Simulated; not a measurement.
# From PBEsol to G0W0: WTe2/WTe2 (multilayer of trigonal-prismatic sheets), part 2 of 2

Wanted: the fundamental gap of WTe2/WTe2 (multilayer of trigonal-prismatic sheets) with a many-body correction, and what it costs.

PBEsol, then G0W0 on it, plane waves, PAW. Known limits of the many-body steps: not at the basis limit; coarse mesh for a sheet; no spin-orbit coupling.

So far. Step 2 (The PBEsol band structure): The gap is indirect, with the least direct gap 0.45 eV higher. Step 3 (G0W0 on the 9×9×1 mesh): The gap on the mesh goes from 0.96 eV to 1.34 eV, a correction of +0.38 eV. Between the two edge states, bare exchange in place of the xc potential would open the gap by 4.09 eV, and correlation takes back 3.71 eV. The start differs from the 0.84 eV found before because this mesh misses an edge.

### 4. Spin-orbit coupling

Spin-orbit coupling can split or shift the edges; a non-collinear run measures by how much.

This step: DFT, PBEsol with spin-orbit coupling, plane waves, PAW.

The input, input.yaml:

```yaml
crystal:
  lattice:
    - [3.4430240808, 0.0, 0.0]
    - [-1.7215120404, 2.9817463198, 0.0]
    - [0.0, 0.0, 43.9]
  atoms:
    - { symbol: W, position: [0.3333333333, 0.6666666667, 0.4237814012] }
    - { symbol: Te, position: [0.6666666667, 0.3333333333, 0.4653932267] }
    - { symbol: Te, position: [0.6666666667, 0.3333333333, 0.3822374174] }
    - { symbol: W, position: [0.6666666667, 0.3333333333, 0.5762185988] }
    - { symbol: Te, position: [0.3333333333, 0.6666666667, 0.6177625826] }
    - { symbol: Te, position: [0.3333333333, 0.6666666667, 0.5346067733] }
  periodic: [true, true, false]
kpoints:
  mp_grid: { grid: [6, 6, 1] }
  band_path:
    path:
      - [0.0, 0.0, 0.0]
      - [0.5, 0.0, 0.0]
      - [0.3333333333, 0.3333333333, 0.0]
      - [0.2, 0.2, 0.0]
    npoints: 1
hamiltonian:
  xc: pbesol
scf:
  occupations: { method: fermi_dirac, width: 0.02 }
  n_extra_bands: 12
magnetization:
  noncollinear: true
  spin_orbit: true
output:
  eigenvalues: true
```

Launch:

```
dft run input.yaml --threads 3 --pin off --max-ram 92160MiB --backend cuda --events-out ev --progress --plain --runs-dir out --devices 1 --max-vram 13GiB
```

Numbers of over 12 decimals in the logs are rounded to 6 here.

What it wrote:

```text
[...]
GPUs: using 1 of 1 available (devices: 1).
[...]
non-collinear run that drives no moment, with spin-orbit: no starting moment large enough to seed its density (crystal.atoms[].spin), no starting occupations that ask for one, no magnetisation constraint and no magnetic field, so the semilocal B_xc is pinned to zero
[...]
GPU FFT provider: cuFFT
GPU libraries: cuBLAS 13.8.2, cuFFT 12.4.0, cuSOLVER 12.3.4
Crystal: 6 atoms, lattice volume = 450.687 Å³
Basis set: ecut = 420 eV, 8739 PW (Γ)
Bands: 104, of which v1, the nominal top of the filled ones, is band 92 counted from 1 (91 counted from 0)
Symmetry: 12 space group operations + 12 with time reversal
[...]
k-points: 7 of 36
Projection manifold: j_resolved (fully-relativistic pseudo-atomic orbitals)
[...]
GPU buffer pool allocated for 172800 grid points (all kernels)
[...]
SCF iter   1: F=—  HF=-48179.417489 eV  |F-HF|=—  |Δ(HF+E_count)|=         —  Δρ=1.76e-2  dr2=6.01e0  dr2_m=0.00e0 (ungated)  ethr=3.10e-3  |M|=0.00e0 ∫|m|=0.00e0 μB  |m|>n=0.0e0 m-floor=0.0e0 τ_xc=0.0e0  β_m=0.30  ⟨swp⟩=11.1  Hψ=2398  notcnv=0
[...]
spin=Noncollinear: Resta preconditioning applied to the charge; magnetization (m_x, m_y, m_z) channels mix plain (no charge-response kernel on spin).
SCF iter   2: F=—  HF=-48178.616292 eV  |F-HF|=—  |Δ(HF+E_count)|=   8.01e-1  Δρ=1.19e-2  dr2=7.81e-1  dr2_m=0.00e0 (ungated)  ethr=3.10e-3  |M|=0.00e0 ∫|m|=0.00e0 μB  |m|>n=0.0e0 m-floor=0.0e0 τ_xc=0.0e0  β_m=0.35  ⟨swp⟩=3.6  Hψ=580  notcnv=0  defer=44
[...]
SCF iter  10: F=-48178.388126 eV  HF=-48178.388126 eV  |F-HF|=1.37e-8  |Δ(HF+E_count)|=   2.20e-7  Δρ=3.32e-6  dr2=6.10e-8  dr2_m=0.00e0 (ungated)  ethr=1.09e-10  |M|=0.00e0 ∫|m|=0.00e0 μB  |m|>n=0.0e0 m-floor=0.0e0 τ_xc=0.0e0  ⟨swp⟩=16.4  Hψ=2528  notcnv=0
SCF 1 converged in 10 iterations: F = -48178.388126 eV  dr2 = 6.10e-8
[...]
concurrent solve slots: 2 of 3 are kept, ahead of what memory takes: no pass of the eigensolver takes more rounds on 2
[...]
SCF converged after 10 iterations
Magnetization: |M| = 0.0000 μB,  M = (+0.0000, +0.0000, +0.0000) μB
Absolute magnetization: 0.0000 μB (∫|m|)
  site 0: m = (+0.0000, +0.0000, +0.0000) μB, |m| = 0.0000 μB  (R = 1.11 Å)
  site 1: m = (+0.0000, +0.0000, +0.0000) μB, |m| = 0.0000 μB  (R = 1.11 Å)
  site 2: m = (+0.0000, +0.0000, +0.0000) μB, |m| = 0.0000 μB  (R = 1.11 Å)
  site 3: m = (+0.0000, +0.0000, +0.0000) μB, |m| = 0.0000 μB  (R = 1.11 Å)
  site 4: m = (+0.0000, +0.0000, +0.0000) μB, |m| = 0.0000 μB  (R = 1.11 Å)
  site 5: m = (+0.0000, +0.0000, +0.0000) μB, |m| = 0.0000 μB  (R = 1.11 Å)
Free energy (F): -48178.388126 eV
[...]
Internal energy: -48178.388126 eV  (E = F + TS)
E sigma→0 (E₀):  -48178.388126 eV
Fermi energy:    -4.024875 eV
[...]
--- Band table (eV; the first three rows and the last of 7) ---
  k-point 0: bands = [... 88 lower, -5.1849, -5.1849, -4.4457, -4.4457, -1.7702 (-1.7702°), -1.7702 (-1.7702°), -1.6319 (-1.6319°), -1.6319 (-1.6319°), ... 8 higher]
  k-point 1: bands = [... 88 lower, -5.4137, -5.4137, -4.9556, -4.9556, -2.5968, -2.5968, -2.4167, -2.4167, ... 8 higher]
  k-point 2: bands = [... 88 lower, -5.3204, -5.3204, -5.1745, -5.1745, -3.1398, -3.1398, -2.8378, -2.8378, ... 8 higher]
  k-point 6: bands = [... 88 lower, -4.9884, -4.9884, -4.4658, -4.4658, -3.4547, -3.4547, -3.3156, -3.3156, ... 8 higher]
  ° read free of the cell's end (the report's vacuum.weakly_bound_levels)
```

The job ended after 11 s (1 × NVIDIA H100 80GB HBM3 (shared by 6 runs) with 3 threads of AMD EPYC 7R13 (Zen 3), shared host; peak memory 1.2 GiB; 7.4 s of CPU time).

Numbers from this step:

```
gap                             : 0.7465 eV
valence top at                  : Γ
conduction bottom at            : k = (0.200, 0.200, 0.000)
least direct gap                : 1.011 eV
cell height                     : 43.90 Å
thickness between outer atoms   : 10.34 Å
ionisation potential (top face) : 4.446 eV
electron affinity (top face)    : 3.699 eV
```

The gap stands −0.10 eV against PBEsol.

With spin-orbit coupling the PBEsol gap goes from 0.843 eV to 0.747 eV, a change of −0.097 eV, read at the same corners and edge points and on the mesh. Added to the G0W0 gap, 1.223 eV (1.338 eV on the mesh, less 0.115 eV for edges off it), it gives 1.126 eV.

### 5. Results

| Quantity | Value |
| --- | --- |
| PBEsol gap | 0.84 eV, indirect |
| G0W0 gap on the mesh | 1.34 eV, from k = Γ to k = (0.222, 0.222, 0.000) |
| G0W0 gap over the zone (rigid shift) | 1.22 eV |
| with the spin-orbit change | 1.13 eV |
| GW settings | 9×9×1 mesh, 599 empty bands, screening to 70 eV |
| known limits | not at the basis limit; coarse mesh for a sheet |

What this shows: G0W0 changes the gap by +0.38 eV, from 0.96 eV to 1.34 eV on the mesh: the valence edge shifts by +0.05 eV and the conduction edge by +0.43 eV on the run's own scale; in a sheet such absolute shifts are far from their band limit. Z is 0.75 and 0.74 at the edges, as usual for well-defined quasiparticles. The GW step took 98 s, about 12 times the 8.1 s of the PBEsol step. The run is at finite bands, cutoff and mesh; with a second rung (285 bands and 38 eV gave 1.27 eV, 645 bands and 70 eV 1.34 eV), a line in one over the bands estimates the limit at 1.39 eV on this mesh. The mesh in the plane is coarse for a sheet; gap and any exciton binding can still move on denser ones.

[Paths, hosts, dates, memory and timing lines, banners, echoed tables and standing remarks are left out of the program output.]

[Logs are printed without paths, hosts, clocks, repeated set-up lines and the standing remarks that a program may print on its own settings, such as how far it seeks lower states.]

[Runs of the session that timed out or met a known fault of the program may be left out.]

[Cells called generated may have been cut or substituted from an entry of the Crystallography Open Database or the Materials Project.]

[Hosts, paths, dates, database ids (printed as entryN), source tags and the programs' standing remarks are cut or masked in the printed files.]
